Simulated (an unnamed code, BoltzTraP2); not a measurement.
**Strain and the band edges of SnO2 (invented, CdI2 type)**

What does a small strain do to the gap and valleys of SnO2 (invented, CdI2 type)? The cell was relaxed beforehand at this level; its volume lies 27.2 % under that of the starting entry.

Program: the unnamed code. Level of theory: DFT LDA, scalar-relativistic, plane waves, PAW. Results are calculated unless marked as measured.

**1. Starting point**

Symmetry: P-3m1, No. 164, trigonal system. Conventional cell: a = 3.176 Å, b = 3.176 Å, c = 4.477 Å, α = 90.00°, β = 90.00°, γ = 120.00°. Nearest to Sn lie 6 O at 2.08 Å. Nearest to O lie 3 Sn at 2.08 Å. Farther neighbours and most contacts between anions are not listed.

Coordinates:

```cif
data_structure
_symmetry_space_group_name_H-M 'P-3m1'
_symmetry_Int_Tables_number 164
_cell_length_a 3.1760
_cell_length_b 3.1760
_cell_length_c 4.4773
_cell_angle_alpha 90.000
_cell_angle_beta 90.000
_cell_angle_gamma 120.000
_cell_volume 39.11
loop_
_atom_site_label
_atom_site_type_symbol
_atom_site_symmetry_multiplicity
_atom_site_Wyckoff_symbol
_atom_site_fract_x
_atom_site_fract_y
_atom_site_fract_z
_atom_site_occupancy
Sn1 Sn 1 a 0.00000 0.00000 0.00000 1
O1 O 2 d 0.33333 0.66667 0.22080 1
```

**2. Tighter thresholds**

The runs that follow take small differences, which need a base closer to rest than an ordinary relaxation gives.

input.yaml reads:

```yaml
crystal:
  lattice:
    - [3.1760073842, -2.759e-07, 0.0]
    - [-1.5880034532, 2.7505032152, 0.0]
    - [0.0, 0.0, 4.4772929378]
  atoms:
    - { symbol: Sn, position: [0.0, 0.0, 0.0] }
    - { symbol: O, position: [0.3333333333, 0.6666666667, 0.2207953709] }
    - { symbol: O, position: [0.6666666667, 0.3333333333, 0.7792046291] }
kpoints:
  mp_grid: { grid: [12, 12, 6] }
hamiltonian:
  xc: lda
scf:
  occupations: { method: fixed }
output:
  forces: true
  stress: true
  eigenvalues: true
relax:
  adjacent_minimum: "off"
  f_tol: 0.001
  max_steps: 60
  cell: { stress_tol: 0.01 }
```

Started as:

```bash
$ dft run input.yaml --threads 2 --pin off --max-ram 5120MiB --backend cpu --events-out ev --progress --plain --runs-dir out
```

Numbers of over 12 decimals in the logs are rounded to 6 here.

The program printed:

```text
Engine: dft, aarch64-unknown-linux-gnu
Pseudopotentials: kind: paw
Pseudopotential: Sn, paw, valence charge 14, recommended cutoff 420 eV (normal), Sn.paw
Pseudopotential: O, paw, valence charge 6, recommended cutoff 420 eV (normal), O.paw
Functional definition: SPW92
  exchange = slater_x
  correlation = pw_c
Crystal: 3 atoms, lattice volume = 39.112 Å³
Basis set: ecut = 420 eV, 759 PW (Γ)
[...]
F+E_penalty+E_count = -6989.52960246 eV   max|allowed force component| = 5.194e-5 eV/Å   (the final SCF, on the basis selected at the relaxed cell)
  cell:  # Å, volume = 39.0797 Å³
    - [3.175951, -2.7587410853430216e-7, 0]
    - [-1.587975, 2.750455, 0]
    - [-1.1567123730005873e-19, 0, 4.473763]
  atoms:
    - { symbol: Sn, position: [0, 0, 0] }
    - { symbol: O, position: [0.333333, 0.666667, 0.220980] }
    - { symbol: O, position: [0.666667, 0.333333, 0.779020] }
[key lines of the parts left out:]
SCF converged after 6 iterations
Free energy (F): -6989.529602 eV
Fermi energy:    7.296361 eV
P = ⅓ Tr σ = -0.0032 GPa (-0.032 kbar)
```

Elapsed: 9 s, on 2 threads of Arm Neoverse V2, shared host; peak memory 0.34 GiB.

Little changed from the start: no atom moved by 0.005 Å and no cell edge by 0.1 %.

This step gave:

```yaml
free_energy: -6989.5296 eV
pressure: -0.003247 GPa
energy_per_atom: -2329.8432 eV
volume_per_atom: 13.03 Å³
vbm_k: 0.08333, 0.08333, 0
cbm_k: 0, 0, 0
gap_on_the_ground_state_mesh: 1.953 eV
direct_gap_on_the_ground_state_mesh: 2.027 eV
```

**3. Curvature at the band edges**

Central differences along 13 directions give the curvature at each extremum. Two step lengths are used, which the caption names.

input.yaml reads:

```yaml
crystal:
  lattice:
    - [3.1759513096, -2.759e-07, 0.0]
    - [-1.5879754159, 2.7504546532, 0.0]
    - [0.0, 0.0, 4.4737628305]
  atoms:
    - { symbol: Sn, position: [0.0, 0.0, 0.0] }
    - { symbol: O, position: [0.3333333333, 0.6666666667, 0.22097964] }
    - { symbol: O, position: [0.6666666667, 0.3333333333, 0.77902036] }
kpoints:
  mp_grid: { grid: [12, 12, 6] }
hamiltonian:
  xc: lda
scf:
  occupations: { method: gaussian, width: 0.01 }
  n_extra_bands: 9
output:
  eigenvalues: true
  eigenstates:
    kpoints:
      - [0.0, 0.0, 0.0]
      - [0.004043747, -0.002021873, 0.0]
      - [0.0, 0.003501988, 0.0]
      - [0.0, 0.0, 0.005696172]
      - [0.002859361, 0.001046599, 0.0]
      - [0.002859361, -0.003905959, 0.0]
      - [0.002859361, -0.00142968, 0.004027802]
      - [0.002859361, -0.00142968, -0.004027802]
      [... 151 more points cut here ...]
checkpoint:
  read: start.run
  write: ck
  compress: false
  write_wavefunctions: false
  write_every: 100000
```

The program printed:

```text
[...]
Crystal: 3 atoms, lattice volume = 39.080 Å³
Basis set: ecut = 420 eV, 759 PW (Γ)
Bands: 22, of which v1, the nominal top of the filled ones, is band 13 counted from 1 (12 counted from 0)
Symmetry: 12 space group operations
[...]
k-points: 100 of 864
[...]
--- Band table (eV; the first three rows and the last of 100) ---
  k-point 0: bands = [... 9 lower, 5.8371, 6.2873, 6.2873, 7.2220, 9.2492, 13.1266, 18.6194, 18.6194, ... 5 higher]
  k-point 1: bands = [... 9 lower, 5.8166, 6.3156, 6.3156, 6.7456, 9.7400, 13.1020, 18.5986, 18.5986, ... 5 higher]
  k-point 2: bands = [... 9 lower, 5.7812, 5.9769, 6.3663, 6.3663, 10.5218, 12.9858, 18.5587, 18.5587, ... 5 higher]
  k-point 99: bands = [... 9 lower, 3.1187, 4.0626, 7.2395, 7.2395, 13.7445, 16.1413, 17.7761, 17.7761, ... 5 higher]
[key lines of the parts left out:]
SCF converged after 2 iterations
Free energy (F): -6989.529602 eV
Fermi energy:    8.272811 eV
```

It took 3.2 s on 2 threads; peak memory 0.33 GiB.

Numbers from this step:

* gap: 1.951 eV
* least direct gap at the extrema: 2.027 eV

Principal masses from central differences at 0.008 and 0.03 1/Å; none where several bands meet, where no mass tensor could be fitted or where the gap at the point is too small for a parabola. Band extrema:

```csv
band,point,k1,k2,k3,valleys in the zone,degeneracy,E - E_VBM (eV),direct gap there (eV),m1 (m_e),m2 (m_e),m3 (m_e),DOS mass of one valley (m_e),conductivity mass (m_e),non-parabolicity (1/eV)
conduction,Γ,0,0,0,1,1,1.951,2.027,0.251,0.251,0.329,0.275,0.272,-
valence,"(0.08,0.1,0)",0.0839,0.1048,5.00e-4,12,1,0,3.42,1.17,4.03,28.5,5.12,2.64,-
valence,H,0.3333,0.3333,-0.5,2,2,-0.0583,6.505,-,-,-,-,-,-
```

The refined gap is 1.951 eV, within a few meV of the value on the ground-state mesh.

**4. Strained cell: uniform, +0.5 %**

Uniform scaling of the cell gives the volume potentials and the stiffness against it.

The cell differs from the one that the last finished run ended in (a 3.176 → 3.192 Å, b 3.176 → 3.192 Å, c 4.474 → 4.496 Å).

input.yaml reads:

```yaml
crystal:
  lattice:
    - [3.1918310661, -2.773e-07, 0.0]
    - [-1.595915293, 2.7642069265, 0.0]
    - [0.0, 0.0, 4.4961316446]
  atoms:
    - { symbol: Sn, position: [0.0, 0.0, 0.0] }
    - { symbol: O, position: [0.3333333333, 0.6666666667, 0.22097964] }
    - { symbol: O, position: [0.6666666667, 0.3333333333, 0.77902036] }
kpoints:
  mp_grid: { grid: [9, 9, 6] }
hamiltonian:
  xc: lda
scf:
  occupations: { method: gaussian, width: 0.01 }
  n_extra_bands: 6
output:
  forces: true
  stress: true
  eigenvalues: true
  eigenstates:
    kpoints:
      - [0.0, 0.0, 0.0]
      - [-0.188648616, 0.104753419, -0.000483395]
      - [-0.083895197, -0.104753419, -0.000483395]
      - [-0.188648616, 0.083895197, 0.000483395]
      - [-0.083895197, 0.188648616, 0.000483395]
      - [-0.104753419, -0.083895197, 0.000483395]
      - [0.104753419, -0.188648616, 0.000483395]
  write_potential: true
  volumetric_format: npy
relax:
  adjacent_minimum: "off"
  f_tol: 0.002
  max_steps: 30
```

The program printed:

```text
[...]
k-point 61: bands = [... 9 lower, 2.9510, 3.9080, 7.0324, 7.0324, 13.4417, 15.8074, 17.5912, 17.5912, ... 2 higher]
--- Relaxed structure (4 steps of the walk, 4 accepted, 0 SCFs on fresh bases) ---
  F+E_penalty+E_count = -6989.52671716 eV   max|allowed force component| = 3.288e-5 eV/Å
  atoms:
    - { symbol: Sn, position: [0, 0, 0.0] }
    - { symbol: O, position: [0.333333, 0.666667, 0.218319] }
    - { symbol: O, position: [0.666667, 0.333333, 0.781681] }
[key lines of the parts left out:]
SCF converged after 4 iterations
Free energy (F): -6989.526717 eV
Fermi energy:    8.024034 eV
P = ⅓ Tr σ = -1.4600 GPa (-14.600 kbar)
```

The job ended after 4.2 s (2 threads; peak memory 0.32 GiB).

Relaxation path:

| step | energy less that of the first step (eV) | largest force component (eV/Å) |
| --- | --- | --- |
| 1 | 0.0000 | 0.1709 |
| 2 | -0.0020 | 0.0058 |
| 3 | -0.0020 | 0.0057 |
| 4 | -0.0020 | 0.0000 |

Forces are held to the 12 operations that the run works with; a distortion that breaks them can't arise in this run.

The atoms that moved most (Å):

```
atom     dx     dy      dz  length
  O3  0.000  0.000   0.012   0.012
  O2  0.000  0.000  -0.012   0.012
```

The relaxed structure:

```cif
data_structure
_symmetry_space_group_name_H-M 'P 1'
_symmetry_Int_Tables_number 1
_cell_length_a 3.1918
_cell_length_b 3.1918
_cell_length_c 4.4961
_cell_angle_alpha 90.000
_cell_angle_beta 90.000
_cell_angle_gamma 120.000
_cell_volume 39.67
loop_
_atom_site_label
_atom_site_type_symbol
_atom_site_fract_x
_atom_site_fract_y
_atom_site_fract_z
_atom_site_occupancy
Sn1 Sn 0.00000 0.00000 0.00000 1
O2 O 0.33333 0.66667 0.21832 1
O3 O 0.66667 0.33333 0.78168 1
```

From the run's Fermi level; bands 1 to 13 are filled. Levels at the listed points:

| k1 | k2 | k3 | band 11 (eV) | band 12 (eV) | band 13 (eV) | band 14 (eV) | band 15 (eV) | band 16 (eV) |
| --- | --- | --- | --- | --- | --- | --- | --- | --- |
| 0 | 0 | 0 | -1.967 | -1.967 | -1.031 | 0.943 | 4.858 | 10.27 |
| -0.1886 | 0.1048 | -5.00e-4 | -2.086 | -1.929 | -0.941 | 2.404 | 5.859 | 8.665 |
| -0.0839 | -0.1048 | -5.00e-4 | -2.086 | -1.929 | -0.941 | 2.404 | 5.859 | 8.665 |
| -0.1886 | 0.0839 | 5.00e-4 | -2.086 | -1.929 | -0.941 | 2.404 | 5.859 | 8.665 |
| -0.0839 | 0.1886 | 5.00e-4 | -2.086 | -1.929 | -0.941 | 2.404 | 5.859 | 8.665 |
| -0.1048 | -0.0839 | 5.00e-4 | -2.086 | -1.929 | -0.941 | 2.404 | 5.859 | 8.665 |
| 0.1048 | -0.1886 | 5.00e-4 | -2.086 | -1.929 | -0.941 | 2.404 | 5.859 | 8.665 |

The pressure is -1.46 GPa.

**5. Strained cell: uniform, -0.5 %**

The opposite sign, so that central differences cancel the even orders.

The cell differs from the one that the last finished run ended in (a 3.192 → 3.160 Å, b 3.192 → 3.160 Å, c 4.496 → 4.451 Å).

Changes to input.yaml since step 4:

```diff
@@ -2,5 +2,5 @@
   lattice:
-    - [3.1918310661, -2.773e-07, 0.0]
-    - [-1.595915293, 2.7642069265, 0.0]
-    - [0.0, 0.0, 4.4961316446]
+    - [3.160071553, -2.745e-07, 0.0]
+    - [-1.5800355388, 2.7367023799, 0.0]
+    - [0.0, 0.0, 4.4513940163]
   atoms:
```

The program printed:

```text
[...]
Crystal: 3 atoms, lattice volume = 38.496 Å³
Basis set: ecut = 420 eV, 747 PW (Γ)
Bands: 19, of which v1, the nominal top of the filled ones, is band 13 counted from 1 (12 counted from 0)
Symmetry: 12 space group operations
[...]
k-points: 62 of 486
[...]
k-point 61: bands = [... 9 lower, 3.2901, 4.2217, 7.4523, 7.4523, 14.0517, 16.4821, 17.9637, 17.9637, ... 2 higher]
--- Relaxed structure (3 steps of the walk, 3 accepted, 0 SCFs on fresh bases) ---
  F+E_penalty+E_count = -6989.52698728 eV   max|allowed force component| = 3.169e-4 eV/Å
  atoms:
    - { symbol: Sn, position: [0, 0, 0.0] }
    - { symbol: O, position: [0.333333, 0.666667, 0.223647] }
    - { symbol: O, position: [0.666667, 0.333333, 0.776353] }
[key lines of the parts left out:]
SCF converged after 4 iterations
Free energy (F): -6989.526987 eV
Fermi energy:    8.523619 eV
P = ⅓ Tr σ = 1.5571 GPa (15.571 kbar)
```

Elapsed: 3.2 s, on 2 threads; peak memory 0.33 GiB; 6.1 s of CPU time.

The steps of the relaxation:

```
step  energy less that of the first step (eV)  largest force component (eV/Å)
   1                                   0.0000                          0.1805
   2                                  -0.0021                          0.0002
   3                                  -0.0021                          0.0003
```

Forces are held to the 12 operations that the run works with; a distortion that breaks them can't arise in this run.

The atoms that moved most (Å):

```
atom     dx     dy      dz  length
  O2  0.000  0.000   0.012   0.012
  O3  0.000  0.000  -0.012   0.012
```

Final coordinates:

```cif
data_structure
_symmetry_space_group_name_H-M 'P 1'
_symmetry_Int_Tables_number 1
_cell_length_a 3.1601
_cell_length_b 3.1601
_cell_length_c 4.4514
_cell_angle_alpha 90.000
_cell_angle_beta 90.000
_cell_angle_gamma 120.000
_cell_volume 38.50
loop_
_atom_site_label
_atom_site_type_symbol
_atom_site_fract_x
_atom_site_fract_y
_atom_site_fract_z
_atom_site_occupancy
Sn1 Sn 0.00000 0.00000 0.00000 1
O2 O 0.33333 0.66667 0.22365 1
O3 O 0.66667 0.33333 0.77635 1
```

From the run's Fermi level; bands 1 to 13 are filled. Levels at the listed points:

```
     k1       k2        k3  band 11 (eV)  band 12 (eV)  band 13 (eV)  band 14 (eV)  band 15 (eV)  band 16 (eV)
      0        0         0        -2.001        -2.001        -1.067         1.013         4.853         10.43
-0.1886   0.1048  -5.00e-4        -2.148        -1.987        -1.006         2.489         5.916         8.798
-0.0839  -0.1048  -5.00e-4        -2.148        -1.987        -1.006         2.489         5.916         8.798
-0.1886   0.0839   5.00e-4        -2.148        -1.987        -1.006         2.489         5.916         8.798
-0.0839   0.1886   5.00e-4        -2.148        -1.987        -1.006         2.489         5.916         8.798
-0.1048  -0.0839   5.00e-4        -2.148        -1.987        -1.006         2.489         5.916         8.798
 0.1048  -0.1886   5.00e-4        -2.148        -1.987        -1.006         2.489         5.916         8.798
```

The pressure is 1.56 GPa.

**6. Strained cell: along x, +0.5 %**

A stretch along x gives the potentials and stresses for that axis.

The cell differs from the one that the last finished run ended in (a 3.160 → 3.192 Å, b 3.160 → 3.180 Å, c 4.451 → 4.474 Å).

Changes to input.yaml since step 5:

```diff
@@ -2,5 +2,5 @@
   lattice:
-    - [3.160071553, -2.745e-07, 0.0]
-    - [-1.5800355388, 2.7367023799, 0.0]
-    - [0.0, 0.0, 4.4513940163]
+    - [3.1918310661, -2.759e-07, 0.0]
+    - [-1.595915293, 2.7504546532, 0.0]
+    - [0.0, 0.0, 4.4737628305]
   atoms:
```

The program printed:

```text
[...]
k-point 139: bands = [... 9 lower, 3.9256, 5.0956, 6.9026, 6.9363, 12.9907, 15.0426, 16.9124, 18.9834, ... 2 higher]
--- Relaxed structure (3 steps of the walk, 3 accepted, 0 SCFs on fresh bases) ---
  F+E_penalty+E_count = -6989.52871081 eV   max|allowed force component| = 1.267e-3 eV/Å
  atoms:
    - { symbol: Sn, position: [0, 0, 0] }
    - { symbol: O, position: [0.333377, 0.666754, 0.220148] }
    - { symbol: O, position: [0.666623, 0.333246, 0.779852] }
[key lines of the parts left out:]
SCF converged after 4 iterations
Free energy (F): -6989.528711 eV
Fermi energy:    8.187418 eV
P = ⅓ Tr σ = -0.6870 GPa (-6.870 kbar)
```

Elapsed: 6.6 s, on 2 threads; peak memory 0.37 GiB; 13 s of CPU time.

No atom moved by 0.005 Å in the relaxation.

From the run's Fermi level; bands 1 to 13 are filled. Levels at the listed points:

```csv
k1,k2,k3,band 11 (eV),band 12 (eV),band 13 (eV),band 14 (eV),band 15 (eV),band 16 (eV)
0,0,0,-1.988,-1.97,-1.032,0.9556,4.856,10.26
-0.1886,0.1048,-5.00e-4,-2.099,-1.938,-0.9528,2.42,5.878,8.697
-0.0839,-0.1048,-5.00e-4,-2.101,-1.952,-0.9516,2.425,5.871,8.71
-0.1886,0.0839,5.00e-4,-2.099,-1.938,-0.9528,2.42,5.878,8.697
-0.0839,0.1886,5.00e-4,-2.101,-1.952,-0.9516,2.425,5.871,8.71
-0.1048,-0.0839,5.00e-4,-2.107,-1.944,-0.9517,2.424,5.873,8.704
0.1048,-0.1886,5.00e-4,-2.107,-1.944,-0.9517,2.424,5.873,8.704
```

**7. Strained cell: along x, -0.5 %**

The opposite sign, so that central differences cancel the even orders.

The cell differs from the one that the last finished run ended in (a 3.192 → 3.160 Å, b 3.180 → 3.172 Å, γ 120.1 → 119.9°).

Changes to input.yaml since step 6:

```diff
@@ -2,4 +2,4 @@
   lattice:
-    - [3.1918310661, -2.759e-07, 0.0]
-    - [-1.595915293, 2.7504546532, 0.0]
+    - [3.160071553, -2.759e-07, 0.0]
+    - [-1.5800355388, 2.7504546532, 0.0]
     - [0.0, 0.0, 4.4737628305]
```

The program printed:

```text
[...]
Crystal: 3 atoms, lattice volume = 38.884 Å³
Basis set: ecut = 420 eV, 755 PW (Γ)
Bands: 19, of which v1, the nominal top of the filled ones, is band 13 counted from 1 (12 counted from 0)
Symmetry: 4 space group operations
[...]
k-points: 140 of 486
[...]
k-point 139: bands = [... 9 lower, 4.0268, 5.2222, 7.0181, 7.0474, 13.1908, 15.2762, 16.9991, 19.1563, ... 2 higher]
--- Relaxed structure (4 steps of the walk, 4 accepted, 0 SCFs on fresh bases) ---
  F+E_penalty+E_count = -6989.52865511 eV   max|allowed force component| = 8.483e-4 eV/Å
  atoms:
    - { symbol: Sn, position: [0, 0, 0.0] }
    - { symbol: O, position: [0.333264, 0.666528, 0.221797] }
    - { symbol: O, position: [0.666736, 0.333472, 0.778203] }
[key lines of the parts left out:]
SCF converged after 3 iterations
Free energy (F): -6989.528655 eV
Fermi energy:    8.356199 eV
P = ⅓ Tr σ = 0.7138 GPa (7.138 kbar)
```

Elapsed: 8.2 s, on 2 threads; peak memory 0.36 GiB; 16 s of CPU time.

Hardly anything moved in the relaxation; the energy changed by under 0.2 meV an atom.

From the run's Fermi level; bands 1 to 13 are filled. Levels at the listed points:

```
     k1       k2        k3  band 11 (eV)  band 12 (eV)  band 13 (eV)  band 14 (eV)  band 15 (eV)  band 16 (eV)
      0        0         0        -1.999         -1.98        -1.067             1         4.854         10.35
-0.1886   0.1048  -5.00e-4        -2.136        -1.977       -0.9947         2.473         5.897         8.766
-0.0839  -0.1048  -5.00e-4        -2.134        -1.963       -0.9961         2.467         5.903         8.754
-0.1886   0.0839   5.00e-4        -2.136        -1.977       -0.9947         2.473         5.897         8.766
-0.0839   0.1886   5.00e-4        -2.134        -1.963       -0.9961         2.467         5.903         8.754
-0.1048  -0.0839   5.00e-4        -2.127        -1.972       -0.9957         2.468         5.901          8.76
 0.1048  -0.1886   5.00e-4        -2.127        -1.972       -0.9957         2.468         5.901          8.76
```

**8. Strained cell: along z, +0.5 %**

A stretch along z gives the potentials and stresses for that axis.

The cell differs from the one that the last finished run ended in (a 3.160 → 3.176 Å, c 4.474 → 4.496 Å; other edges change by under 0.2 %).

Changes to input.yaml since step 7:

```diff
@@ -2,5 +2,5 @@
   lattice:
-    - [3.160071553, -2.759e-07, 0.0]
-    - [-1.5800355388, 2.7504546532, 0.0]
-    - [0.0, 0.0, 4.4737628305]
+    - [3.1759513096, -2.759e-07, 0.0]
+    - [-1.5879754159, 2.7504546532, 0.0]
+    - [0.0, 0.0, 4.4961316446]
   atoms:
```

The program printed:

```text
[...]
Crystal: 3 atoms, lattice volume = 39.275 Å³
Basis set: ecut = 420 eV, 759 PW (Γ)
Bands: 19, of which v1, the nominal top of the filled ones, is band 13 counted from 1 (12 counted from 0)
Symmetry: 12 space group operations
[...]
k-points: 62 of 486
[...]
k-point 61: bands = [... 9 lower, 3.0517, 3.9966, 7.1505, 7.1505, 13.6628, 16.0770, 17.6940, 17.6940, ... 2 higher]
--- Relaxed structure (3 steps of the walk, 3 accepted, 0 SCFs on fresh bases) ---
  F+E_penalty+E_count = -6989.52958218 eV   max|allowed force component| = 1.232e-3 eV/Å
  atoms:
    - { symbol: Sn, position: [0, 0, -1.28608591644202e-19] }
    - { symbol: O, position: [0.333333, 0.666667, 0.219923] }
    - { symbol: O, position: [0.666667, 0.333333, 0.780077] }
[key lines of the parts left out:]
SCF converged after 4 iterations
Free energy (F): -6989.529582 eV
Fermi energy:    8.190929 eV
P = ⅓ Tr σ = -0.0818 GPa (-0.818 kbar)
```

Elapsed: 3.2 s, on 2 threads; peak memory 0.32 GiB.

From the run's Fermi level; bands 1 to 13 are filled. Levels at the listed points:

| k1 | k2 | k3 | band 11 (eV) | band 12 (eV) | band 13 (eV) | band 14 (eV) | band 15 (eV) | band 16 (eV) |
| --- | --- | --- | --- | --- | --- | --- | --- | --- |
| 0 | 0 | 0 | -1.978 | -1.978 | -1.067 | 0.9877 | 4.856 | 10.35 |
| -0.1886 | 0.1048 | -5.00e-4 | -2.117 | -1.955 | -0.9848 | 2.45 | 5.885 | 8.721 |
| -0.0839 | -0.1048 | -5.00e-4 | -2.117 | -1.955 | -0.9848 | 2.45 | 5.885 | 8.721 |
| -0.1886 | 0.0839 | 5.00e-4 | -2.117 | -1.955 | -0.9848 | 2.45 | 5.885 | 8.721 |
| -0.0839 | 0.1886 | 5.00e-4 | -2.117 | -1.955 | -0.9848 | 2.45 | 5.885 | 8.721 |
| -0.1048 | -0.0839 | 5.00e-4 | -2.117 | -1.955 | -0.9848 | 2.45 | 5.885 | 8.721 |
| 0.1048 | -0.1886 | 5.00e-4 | -2.117 | -1.955 | -0.9848 | 2.45 | 5.885 | 8.721 |

[end of part 1 of 2]

[Launcher and loader lines and one remark on files are left out of these logs.]

[Logs are printed without paths, hosts, clocks, repeated set-up lines and the standing remarks that a program may print on its own settings, such as how far it seeks lower states.]

[Hosts, paths, dates, database ids (printed as entryN), source tags and the programs' standing remarks are cut or masked in the printed files.]
